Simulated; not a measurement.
# Simulated STM of V(110)-(rectangular two-atom cell)-In, longbridge site, part 3 of 3

What would an STM show on V(110)-(rectangular two-atom cell)-In, longbridge site at several biases?

Plane-wave DFT, PBE, built-in PAW (the session's first sound run).

So far, work function, upper face (eV): step 2 (relaxation) 4.45.

## 3. Band densities for the images (continued)

Level of this step: plane-wave DFT, PBE, built-in PAW; Tersoff-Hamann images.

Band density in the ca plane at fractional y = 0.000, with atoms of V and In within 0.2 Å of it.

Ten steps, logarithmic in the rise over the least value, from '0' (0.00 Å⁻³) to '9' (0.58 Å⁻³), each cell a mean:
```
79864322333468743322222112222210000000000000
46532222333245422233332211122210000000000000
33322223332233222234332211222110000000000000
33322235433332222355432111111100000000000000
33223468753332234688642111110000000000000000
33223479864332234799742111110000000000000000
33222357633332233577532111111000000000000000
33322224332233222344432211111100000000000000
34422222332234322233332211122110000000000000
57743222333357522222222111122210000000000000
89974322233579853322222112222211000000000000
```
Columns run along c (16.0 Å, from fractional 0.31 to 0.92 of the cell), rows up along a (4.3 Å). Atoms in or near the plane, at fractional coordinates: V at (0.33, 0.00), V at (0.41, 0.50), V at (0.49, 0.00), V at (0.57, 0.50), In at (0.66, 0.00).

Band density in the ca plane at fractional y = 0.000, with atoms of V and In within 0.2 Å of it.

Ten steps, logarithmic in the rise over the least value, from '0' (0.0 Å⁻³) to '9' (1.8 Å⁻³), each cell a mean:
```
79864333333478743332222112223221000000000000
46543333333345422333332210122210000000000000
34322233333333322334332211122110000000000000
33322245533333333366432111111100000000000000
33223478753333334688642110000000000000000000
33233479864332335799742110000000000000000000
33222357643333333577532111111000000000000000
33322234433333322344332211111100000000000000
45432233333344322333332211122210000000000000
57754333333357633333322111123211000000000000
89975432333589854332222123223321000000000000
```
Columns run along c (16.0 Å, from fractional 0.31 to 0.92 of the cell), rows up along a (4.3 Å). Atoms in or near the plane, at fractional coordinates: V at (0.33, 0.00), V at (0.41, 0.50), V at (0.49, 0.00), V at (0.57, 0.50), In at (0.66, 0.00).

Band density in the ca plane at fractional y = 0.000, with atoms of V and In within 0.2 Å of it.

Ten steps, logarithmic in the rise over the least value, from '0' (0.0 Å⁻³) to '9' (2.5 Å⁻³), each cell a mean:
```
79864433333579754333332112223211000000000000
56643333333356533333332211122210000000000000
44433334433334333344332211122110000000000000
33333346533333333466432211111000000000000000
33333479854333344689742211100000000000000000
33333589964333345799752111100000000000000000
33333357743333334577532211111000000000000000
33333345433333333345432211111100000000000000
45443333333345433333332211122110000000000000
68754333333467643333332111122210000000000000
89975433334589864333332123223211000000000000
```
Columns run along c (16.0 Å, from fractional 0.31 to 0.92 of the cell), rows up along a (4.3 Å). Atoms in or near the plane, at fractional coordinates: V at (0.33, 0.00), V at (0.41, 0.50), V at (0.49, 0.00), V at (0.57, 0.50), In at (0.66, 0.00).

By hand: a state at energy E under a flat barrier decays with κ = 0.512 √(barrier in eV) Å⁻¹. For the window at +0.3 V the mean barrier is 4.47 − (+0.15) = 4.32 eV, so κ = 1.06 Å⁻¹ for states at the zone centre; the fit gives 1.14 Å⁻¹. It is larger, as for states with momentum along the surface, which decay faster.

Over the biases and setpoints the corrugation runs from 0.19 to 0.67 Å.

## 4. Varying the input

A run with a changed input: it repeats the earlier run that gave the images with kpoints.mp_grid.grid from [14, 20, 1] to [4, 5, 1]; its output block differs too.

input.yaml

```yaml
crystal:
  lattice:
    - [4.2709249584, 0.0, 0.0]
    - [0.0, 3.02, 0.0]
    - [0.0, 0.0, 26.0084058848]
  atoms:
    - { symbol: V, position: [0.0, 0.0, 0.3268174158] }
    - { symbol: V, position: [0.5, 0.5, 0.3268174158] }
    - { symbol: V, position: [0.0, 0.5, 0.4089240427] }
    - { symbol: V, position: [0.5, 0.0, 0.4089240427] }
    - { symbol: V, position: [0.0, 0.0, 0.4891766725] }
    - { symbol: V, position: [0.5, 0.5, 0.4896008971] }
    - { symbol: V, position: [0.0, 0.5, 0.5668327023] }
    - { symbol: V, position: [0.5, 0.0, 0.5665211121] }
    - { symbol: In, position: [0.0, 0.0, 0.6621745872] }
kpoints:
  mp_grid: { grid: [4, 5, 1] }
hamiltonian:
  xc: pbe
scf:
  occupations: { method: fermi_dirac, width: 0.05 }
  convergence: { dr2_threshold: 1.0e-09 }
  n_extra_bands: 20
efield:
  axis: 3
  dipole_correction: true
  ramp_position: 0.97
  ramp_width: 0.06
output:
  band_densities: [{ e_range: [-1.0, 0] }, { e_range: [0, 1.0] }]
  write_potential: true
  write_density: true
  volumetric_format: npy
```

On the command line:

```bash
$ dft run input.yaml --threads 2 --pin off --max-ram 3072MiB --backend cpu --events-out ev --progress --plain --runs-dir out
```

Numbers of over 12 decimals in the logs are rounded to 6 here.

The log of the run:

```text
[...]
Crystal: 9 atoms, lattice volume = 335.461 Å³
Basis set: ecut = 420 eV, 6467 PW (Γ)
Bands: 79, of which v1, the nominal top of the filled ones, is band 59 counted from 1 (58 counted from 0)
Symmetry: 4 space group operations
[...]
k-points: 9 of 20
[...]
SCF iter   1: F=—  HF=-28894.023955 eV  |F-HF|=—  |Δ(HF+E_count)|=         —  Δρ=1.29e-2  dr2=9.01e0  ethr=1.77e-3  p=0.039 e·Å  D=2.13e-2 V/Å  ΔV_dip=-0.55 eV  dr2_dipole=3.09e0  V_vac-E_F(+/−)=4.37/4.93 eV  ⟨swp⟩=8.4  Hψ=3054  notcnv=0  defer=19
[...]
SCF iter  12: F=-28893.912894 eV  HF=-28893.912894 eV  |F-HF|=7.28e-11  |Δ(HF+E_count)|=   5.30e-9  Δρ=3.01e-7  dr2=3.50e-10  ethr=1.00e-12  p=0.027 e·Å  D=1.46e-2 V/Å  ΔV_dip=-0.38 eV  dr2_dipole=2.00e-12  V_vac-E_F(+/−)=4.46/4.84 eV  ⟨swp⟩=2.8  Hψ=1307  notcnv=0
SCF 1 converged in 12 iterations: F = -28893.912894 eV  dr2 = 3.50e-10
[...]
SCF converged after 12 iterations
Free energy (F): -28893.912894 eV
[...]
Internal energy: -28893.813552 eV  (E = F + TS)
E sigma→0 (E₀):  -28893.863223 eV
Entropy (-TS):   -0.099342 eV (-11.038 meV/atom)
Fermi energy:    3.453989 eV
Dipole field:    D = 0.014602 V/Å  (p = 0.027071 e·Å, saw-weighted, corrected)
Work function:   Φ+ = 4.4614 eV   Φ− = 4.8412 eV
[...]
--- Band table (eV; the first three rows and the last of 9) ---
  k-point 0: bands = [... 55 lower, 3.4474, 3.7126, 3.7437, 3.9209, 3.9241, 4.2127, 4.6004, 4.7391, ... 16 higher]
  k-point 1: bands = [... 55 lower, 3.1311, 3.1481, 3.6203, 3.7035, 3.8298, 3.9151, 3.9539, 4.3504, ... 16 higher]
  k-point 2: bands = [... 55 lower, 2.7348, 2.9522, 3.1184, 3.4397, 3.4655, 3.5463, 3.6718, 3.6775, ... 16 higher]
  k-point 8: bands = [... 55 lower, 2.9446, 3.1498, 3.1866, 3.7339, 3.9129, 4.0520, 4.2047, 4.7817, ... 16 higher]
--- Band densities, each state counted as filled ---
  window                                       electrons  max residual (eV)  cut levels
  e_range: [-1, 0]                             16.700000             3.7e-6           0
  e_range: [0, 1]                               9.000000             3.6e-4           0
```

Elapsed: 32 s, on 2 threads of Arm Neoverse N1, shared host; peak memory 0.79 GiB.

```csv
quantity,this run,earlier run,difference
"work function, upper face (eV)",4.461,4.469,-0.0077
"work function, lower face (eV)",4.841,4.841,-3.2e-4
dipole along the normal (e·Å),0.02707,0.02654,5.3e-4
decay constant at -1 V (Å⁻¹),1.145,1.150,-0.0058
"corrugation at -1 V, setpoint from 3 Å (Å)",0.5635,0.5881,-0.025
decay constant at +1 V (Å⁻¹),1.072,1.073,-1.0e-4
"corrugation at +1 V, setpoint from 3 Å (Å)",0.7095,0.6181,0.091
```

What moves beyond 0.01 in its unit (for the dipole 0.5 % and 5e-5 e·Å, for corrugations under 0.1 Å a tenth of their size): corrugation at +1 V, setpoint from 3 Å (+0.0913 Å), dipole along the normal (+0.000527 e·Å) and corrugation at -1 V, setpoint from 3 Å (-0.0246 Å).

The change shows in the results, which are not taken further.

## 5. Varying the input: efield.amplitude = -0.3

Another changed input: it repeats the earlier run that gave the images with efield.amplitude to -0.3; its output block differs too.

input.yaml, as its differences from that of step 4:

```diff
@@ -16,3 +16,3 @@
 kpoints:
-  mp_grid: { grid: [4, 5, 1] }
+  mp_grid: { grid: [14, 20, 1] }
 hamiltonian:
@@ -28,2 +28,3 @@
   ramp_width: 0.06
+  amplitude: -0.3
 output:
```

The log of the run:

```text
[...]
Crystal: 9 atoms, lattice volume = 335.461 Å³
Basis set: ecut = 420 eV, 6467 PW (Γ)
Bands: 79, of which v1, the nominal top of the filled ones, is band 59 counted from 1 (58 counted from 0)
Symmetry: 4 space group operations
[...]
k-points: 88 of 280
[...]
SCF iter   1: F=—  HF=-28906.188975 eV  |F-HF|=—  |Δ(HF+E_count)|=         —  Δρ=7.17e-2  dr2=2.33e2  ethr=3.10e-3  p=-0.255 e·Å  D=-1.37e-1 V/Å  ΔV_dip=3.57 eV  dr2_dipole=6.51e-1  V_vac-E_F(+/−)=6.97/10.58 eV  ⟨swp⟩=8.9  Hψ=33447  notcnv=0  defer=6
[...]
SCF iter  15: F=-28893.942685 eV  HF=-28893.942685 eV  |F-HF|=1.93e-10  |Δ(HF+E_count)|=   5.76e-9  Δρ=4.11e-7  dr2=5.91e-10  ethr=1.00e-12  p=-0.240 e·Å  D=-1.30e-1 V/Å  ΔV_dip=3.37 eV  dr2_dipole=1.71e-11  V_vac-E_F(+/−)=2.58/6.39 eV  ⟨swp⟩=14.8  Hψ=30302  notcnv=0
SCF 1 converged in 15 iterations: F = -28893.942685 eV  dr2 = 5.91e-10
[...]
SCF converged after 15 iterations
Free energy (F): -28893.942685 eV
[...]
Internal energy: -28893.826685 eV  (E = F + TS)
E sigma→0 (E₀):  -28893.884685 eV
Entropy (-TS):   -0.116000 eV (-12.889 meV/atom)
Fermi energy:    3.499715 eV
Dipole field:    D = -0.129564 V/Å  (p = -0.240196 e·Å, saw-weighted, corrected)
Work function:   not extracted (applied field tilts the vacuum); planar V_es + V_field profile in the machine report
[...]
--- Band table (eV; the first three rows and the last of 88) ---
  k-point 0: bands = [... 55 lower, 3.5107, 3.7723, 3.7733, 3.9612, 3.9652, 4.2520, 4.6507, 4.8032, ... 16 higher]
  k-point 1: bands = [... 55 lower, 3.4566, 3.7189, 3.7640, 3.9192, 4.0048, 4.2374, 4.5830, 4.7329, ... 16 higher]
  k-point 2: bands = [... 55 lower, 3.3171, 3.5831, 3.7378, 3.8677, 4.0702, 4.1913, 4.3945, 4.4660, ... 16 higher]
  k-point 87: bands = [... 55 lower, 3.3030, 3.3395, 3.6128, 3.6902, 4.5074, 4.5433, 4.8072, 4.9124, ... 16 higher]
--- Band densities, each state counted as filled ---
  window                                       electrons  max residual (eV)  cut levels
  e_range: [-1, 0]                             17.264286             5.3e-6           0
  e_range: [0, 1]                               9.414286             4.9e-4           0
```

It took 7.5 min on 2 threads; peak memory 2.4 GiB; 15 min of CPU time.

This step gave:

* energy at zero smearing: -28893.8847 eV
* dipole along the normal: -0.2402 e·Å
* decay constant at -1 V: 1.042 Å⁻¹
* decay constant at +1 V: 0.9465 Å⁻¹

Tip height over the top atom over a1 and a2. Constant current at the density 8.445e-04 e/Å^3, sample bias -1 V.

Values in Å, 12 rows by 16 columns, each cell a mean:
```
3.20 3.19 3.15 3.08 3.00 2.90 2.79 2.71 2.69 2.75 2.84 2.95 3.04 3.12 3.17 3.20
3.20 3.18 3.14 3.07 2.99 2.89 2.78 2.70 2.68 2.73 2.83 2.94 3.03 3.11 3.16 3.19
3.18 3.16 3.12 3.06 2.97 2.87 2.76 2.68 2.66 2.71 2.81 2.92 3.01 3.09 3.14 3.17
3.16 3.14 3.10 3.04 2.95 2.85 2.74 2.66 2.64 2.69 2.79 2.90 3.00 3.07 3.13 3.16
3.15 3.13 3.09 3.02 2.94 2.83 2.72 2.64 2.62 2.67 2.77 2.88 2.98 3.06 3.11 3.14
3.14 3.12 3.08 3.02 2.93 2.82 2.71 2.63 2.61 2.66 2.76 2.87 2.97 3.05 3.10 3.13
3.14 3.13 3.08 3.02 2.93 2.83 2.72 2.63 2.61 2.67 2.77 2.88 2.97 3.05 3.11 3.14
3.16 3.14 3.10 3.03 2.94 2.84 2.73 2.65 2.62 2.68 2.78 2.89 2.99 3.06 3.12 3.15
3.17 3.15 3.11 3.05 2.96 2.86 2.75 2.67 2.65 2.70 2.80 2.91 3.00 3.08 3.13 3.17
3.19 3.17 3.13 3.07 2.98 2.88 2.77 2.69 2.67 2.72 2.82 2.93 3.02 3.10 3.15 3.18
3.20 3.18 3.14 3.08 2.99 2.89 2.79 2.71 2.69 2.74 2.84 2.94 3.04 3.11 3.16 3.19
3.21 3.19 3.15 3.09 3.00 2.90 2.80 2.71 2.69 2.75 2.84 2.95 3.04 3.12 3.17 3.20
```
Columns: a1 from 0 to 0.967; rows upwards: a2 from 0 to 0.958.

Tip height over the top atom over a1 and a2. Constant current at the density 4.780e-04 e/Å^3, sample bias +1 V.

Values in Å, 12 rows by 16 columns, each cell a mean:
```
3.23 3.21 3.18 3.13 3.06 2.99 2.92 2.86 2.85 2.89 2.95 3.02 3.09 3.15 3.20 3.22
3.20 3.19 3.15 3.10 3.03 2.96 2.89 2.83 2.82 2.85 2.92 3.00 3.07 3.13 3.17 3.20
3.16 3.15 3.11 3.06 2.99 2.91 2.84 2.78 2.77 2.80 2.87 2.95 3.02 3.08 3.13 3.16
3.11 3.10 3.06 3.00 2.93 2.85 2.77 2.71 2.70 2.74 2.81 2.89 2.97 3.03 3.08 3.11
3.06 3.05 3.01 2.95 2.88 2.79 2.71 2.65 2.63 2.67 2.75 2.83 2.92 2.98 3.03 3.06
3.04 3.02 2.98 2.93 2.85 2.76 2.68 2.61 2.60 2.64 2.72 2.80 2.89 2.96 3.00 3.03
3.05 3.03 2.99 2.94 2.86 2.77 2.69 2.62 2.61 2.65 2.73 2.81 2.90 2.97 3.01 3.04
3.09 3.07 3.03 2.98 2.91 2.82 2.74 2.68 2.66 2.70 2.78 2.86 2.94 3.01 3.05 3.08
3.14 3.12 3.09 3.03 2.96 2.88 2.81 2.75 2.73 2.77 2.84 2.92 3.00 3.06 3.10 3.13
3.18 3.17 3.13 3.08 3.01 2.94 2.86 2.81 2.80 2.83 2.90 2.97 3.05 3.11 3.15 3.18
3.22 3.20 3.17 3.12 3.05 2.98 2.90 2.85 2.84 2.87 2.94 3.01 3.08 3.14 3.19 3.21
3.23 3.22 3.18 3.13 3.07 2.99 2.92 2.87 2.86 2.89 2.95 3.03 3.10 3.16 3.20 3.23
```
Columns: a1 from 0 to 0.967; rows upwards: a2 from 0 to 0.958.

```csv
quantity,this run,earlier run,difference
dipole along the normal (e·Å),-0.2402,0.02654,-0.27
decay constant at -1 V (Å⁻¹),1.042,1.150,-0.11
"corrugation at -1 V, setpoint from 3 Å (Å)",0.6090,0.5881,0.021
decay constant at +1 V (Å⁻¹),0.9465,1.073,-0.13
"corrugation at +1 V, setpoint from 3 Å (Å)",0.6448,0.6181,0.027
```

The applied field differs between the two, so the dipoles differ in any case.

Besides the dipole, what moves beyond 0.01 in its unit (for the dipole 0.5 % and 5e-5 e·Å, for corrugations under 0.1 Å a tenth of their size): decay constant at +1 V (-0.126 Å⁻¹), decay constant at -1 V (-0.109 Å⁻¹), corrugation at +1 V, setpoint from 3 Å (+0.0267 Å) and corrugation at -1 V, setpoint from 3 Å (+0.0209 Å).

## 6. What came out

```json
{
  "work function": "4.47 eV",
  "filled states, sample bias -0.3 V, setpoint the mean density at 3 Å": "corrugation 0.49 Å, highest over In",
  "filled states, sample bias -0.3 V, setpoint the mean density at 4.5 Å": "corrugation 0.19 Å, highest over In",
  "filled states, sample bias -1 V, setpoint the mean density at 3 Å": "corrugation 0.59 Å, highest over In",
  "filled states, sample bias -1 V, setpoint the mean density at 4.5 Å": "corrugation 0.23 Å, highest over In",
  "filled states, sample bias -2 V, setpoint the mean density at 3 Å": "corrugation 0.57 Å, highest over In",
  "filled states, sample bias -2 V, setpoint the mean density at 4.5 Å": "corrugation 0.23 Å, highest over In",
  "empty states, sample bias +0.3 V, setpoint the mean density at 3 Å": "corrugation 0.65 Å, highest over In",
  "empty states, sample bias +0.3 V, setpoint the mean density at 4.5 Å": "corrugation 0.28 Å, highest over In",
  "empty states, sample bias +1 V, setpoint the mean density at 3 Å": "corrugation 0.62 Å, highest over In",
  "empty states, sample bias +1 V, setpoint the mean density at 4.5 Å": "corrugation 0.25 Å, highest over In",
  "empty states, sample bias +2 V, setpoint the mean density at 3 Å": "corrugation 0.67 Å, highest over In",
  "empty states, sample bias +2 V, setpoint the mean density at 4.5 Å": "corrugation 0.26 Å, highest over In"
}
```

What this shows: The bright spots lie over In in the filled states and over In in the empty states, with corrugations from 0.19 to 0.67 Å. Between 3 and 5 Å the density falls as exp(−2κz) with κ from 1.04 to 1.16 Å⁻¹, so the current drops by a factor of 8.1 to 10 per ångström. The Tersoff-Hamann model takes an s-wave tip and leaves out forces between tip and sample. The in-plane cell was held at the value typed in, not relaxed. The main runs have no spin polarisation; a magnetic state could lie lower and would change these results. Spin-orbit coupling is left out, which matters for the bands of elements this heavy.

[Logs are printed without paths, hosts, clocks, repeated set-up lines and the standing remarks that a program may print on its own settings, such as how far it seeks lower states.]

[Hosts, paths, dates, database ids (printed as entryN), source tags and the programs' standing remarks are cut or masked in the printed files.]
